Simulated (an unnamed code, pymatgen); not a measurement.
## ScBi2S4F: calculated diffraction lines

Space group P4/mmm (no. 123), a = 4.4858 Å, c = 9.2833 Å.

```csv
site,atom,x,y,z
2h,Bi,1/2,1/2,0.3176
1a,Sc,0,0,0
4i,S,0,1/2,0.1652
1b,F,0,0,1/2
```

The structure is made up (other elements in a known structure type) and was relaxed with DFT (PBEsol) in that symmetry; it need not be stable.

Predict the lines for Co Kα (mean) X-rays, λ = 1.79026 Å, 5° to 85° (the 25 strongest lines), with isotropic B of 0.39 Å² (Bi), 0.63 Å² (Sc), 0.77 Å² (S) and 0.74 Å² (F).

| 2θ (°) | d (Å) | I | hkl |
| --- | --- | --- | --- |
| 11.067 | 9.2833 | 8.2 | 001 |
| 22.238 | 4.6416 | 34.6 | 002 |
| 23.021 | 4.4858 | 100.0 | 100 |
| 25.609 | 4.0390 | 50.5 | 101 |
| 32.223 | 3.2256 | 86.1 | 102 |
| 32.783 | 3.1719 | 41.9 | 110 |
| 33.629 | 3.0944 | 13.5 | 003 |
| 34.702 | 3.0016 | 28.2 | 111 |
| 39.973 | 2.6189 | 9.0 | 112 |
| 41.149 | 2.5472 | 53.9 | 103 |
| 47.043 | 2.2429 | 48.7 | 200 |
| 47.673 | 2.2150 | 77.1 | 113 |
| 52.622 | 2.0195 | 14.5 | 202 |
| 53.000 | 2.0061 | 23.9 | 210 |
| 54.323 | 1.9609 | 13.5 | 211 |
| 58.168 | 1.8415 | 32.1 | 212 |
| 59.063 | 1.8160 | 12.7 | 203 |
| 62.904 | 1.7155 | 16.4 | 105 |
| 64.250 | 1.6833 | 30.0 | 213 |
| 67.924 | 1.6023 | 13.4 | 115 |
| 68.722 | 1.5860 | 15.2 | 220 |
| 77.943 | 1.4232 | 6.8 | 302 |
| 78.251 | 1.4185 | 7.9 | 310 |
| 82.130 | 1.3626 | 15.9 | 215 |
| 83.344 | 1.3463 | 7.5 | 303 |

The strongest lines are 100 at 23.02°, 102 at 32.22° and 113 at 47.67°. Calculated with pymatgen: kinematic powder X-ray diffraction, neutral independent atoms without anomalous dispersion, Lorentz-polarisation factor of an unpolarised beam without monochromator.

Intensity goes as |F|² × multiplicity × Lorentz-polarisation factor, with F = Σ f exp(−B s²) × Σ exp 2πi(hx + ky + lz) over the elements, s = sin θ/λ (f in electrons):

| hkl | s (Å⁻¹) | Bi: f·T × phase sum | Sc: f·T × phase sum | S: f·T × phase sum | F: f·T × phase sum | abs F | m | LP | I |
| --- | --- | --- | --- | --- | --- | --- | --- | --- | --- |
| 100 | 0.111 | 77.16 × (-2.00) | 17.81 × (1.00) | 13.68 × (0.00) | 8.07 × (1.00) | 128.4 | 4 | 47.3 | 100.0 |
| 202 | 0.248 | 64.83 × (-1.32) | 13.23 × (1.00) | 9.52 × (-1.94) | 5.62 × (1.00) | 85.2 | 8 | 7.8 | 14.5 |
| 002 | 0.108 | 77.47 × (-1.32) | 17.95 × (1.00) | 13.81 × (-1.94) | 8.12 × (1.00) | 103.0 | 2 | 50.9 | 34.6 |

For 100, |F| is 55 % of what all atoms in phase would give; for 202 it is 46 %.

Predict the lines for neutrons of λ = 2.52 Å, 5° to 90° (lines of intensity 1 or more), with isotropic B of 0.81 Å² (Bi), 1.44 Å² (Sc), 1.59 Å² (S) and 1.76 Å² (F).

| 2θ (°) | d (Å) | I | hkl |
| --- | --- | --- | --- |
| 15.601 | 9.2833 | 6.9 | 001 |
| 36.355 | 4.0390 | 34.2 | 101 |
| 45.986 | 3.2256 | 100.0 | 102 |
| 46.811 | 3.1719 | 32.1 | 110 |
| 48.056 | 3.0944 | 3.8 | 003 |
| 49.641 | 3.0016 | 3.9 | 111 |
| 57.518 | 2.6189 | 10.8 | 112 |
| 59.296 | 2.5472 | 7.4 | 103 |
| 65.764 | 2.3208 | 1.4 | 004 |
| 68.357 | 2.2429 | 63.4 | 200 |
| 69.340 | 2.2150 | 69.0 | 113 |
| 70.611 | 2.1802 | 1.5 | 201 |
| 75.363 | 2.0613 | 20.1 | 104 |
| 79.969 | 1.9609 | 18.1 | 211 |
| 84.554 | 1.8730 | 19.7 | 114 |
| 86.350 | 1.8415 | 72.7 | 212 |
| 87.867 | 1.8160 | 6.5 | 203 |

The strongest lines are 102 at 45.99°, 212 at 86.35° and 113 at 69.34°. Calculated with pymatgen: kinematic powder neutron diffraction, constant wavelength, bound coherent scattering lengths of natural elements, Lorentz factor 1/(sin² θ cos θ), nuclear scattering alone.

Intensity goes as |F|² × multiplicity × Lorentz factor, with F = Σ b exp(−B s²) × Σ exp 2πi(hx + ky + lz) over the elements, s = sin θ/λ (b in fm):

| hkl | s (Å⁻¹) | Bi: b·T × phase sum | Sc: b·T × phase sum | S: b·T × phase sum | F: b·T × phase sum | abs F | m | L | I |
| --- | --- | --- | --- | --- | --- | --- | --- | --- | --- |
| 102 | 0.155 | 8.37 × (1.32) | 11.87 × (1.00) | 2.74 × (0.00) | 5.42 × (1.00) | 28.3 | 8 | 7.1 | 100.0 |
| 211 | 0.255 | 8.09 × (0.82) | 11.19 × (1.00) | 2.57 × (0.00) | 5.04 × (-1.00) | 12.8 | 16 | 3.2 | 18.2 |
| 200 | 0.223 | 8.20 × (2.00) | 11.44 × (1.00) | 2.63 × (4.00) | 5.18 × (1.00) | 43.5 | 4 | 3.8 | 63.4 |

For 102, |F| is 63 % of what all atoms in phase would give; for 211 it is 30 %.

Scattering powers: Bi Z = 83, b = 8.532 fm, Sc Z = 21, b = 12.29 fm, S Z = 16, b = 2.847 fm and F Z = 9, b = 5.654 fm.

What the underlying runs cost (ScBi2S4F), all on 4 threads of Arm Neoverse V2, shared host:

| program | run | level | atoms | k-mesh | cutoff | wall time |
| --- | --- | --- | --- | --- | --- | --- |
| pymatgen | X-ray powder pattern | – | – | – | – | 1.1 s |
| pymatgen | neutron powder pattern | – | – | – | – | 1.1 s |
| unnamed code | cell relaxation | PBEsol | 8 | 7×7×3 | 420 eV | 24 s |

[Logs are printed without paths, hosts, clocks, repeated set-up lines and the standing remarks that a program may print on its own settings, such as how far it seeks lower states.]

[A formula made up here can match a known compound.]
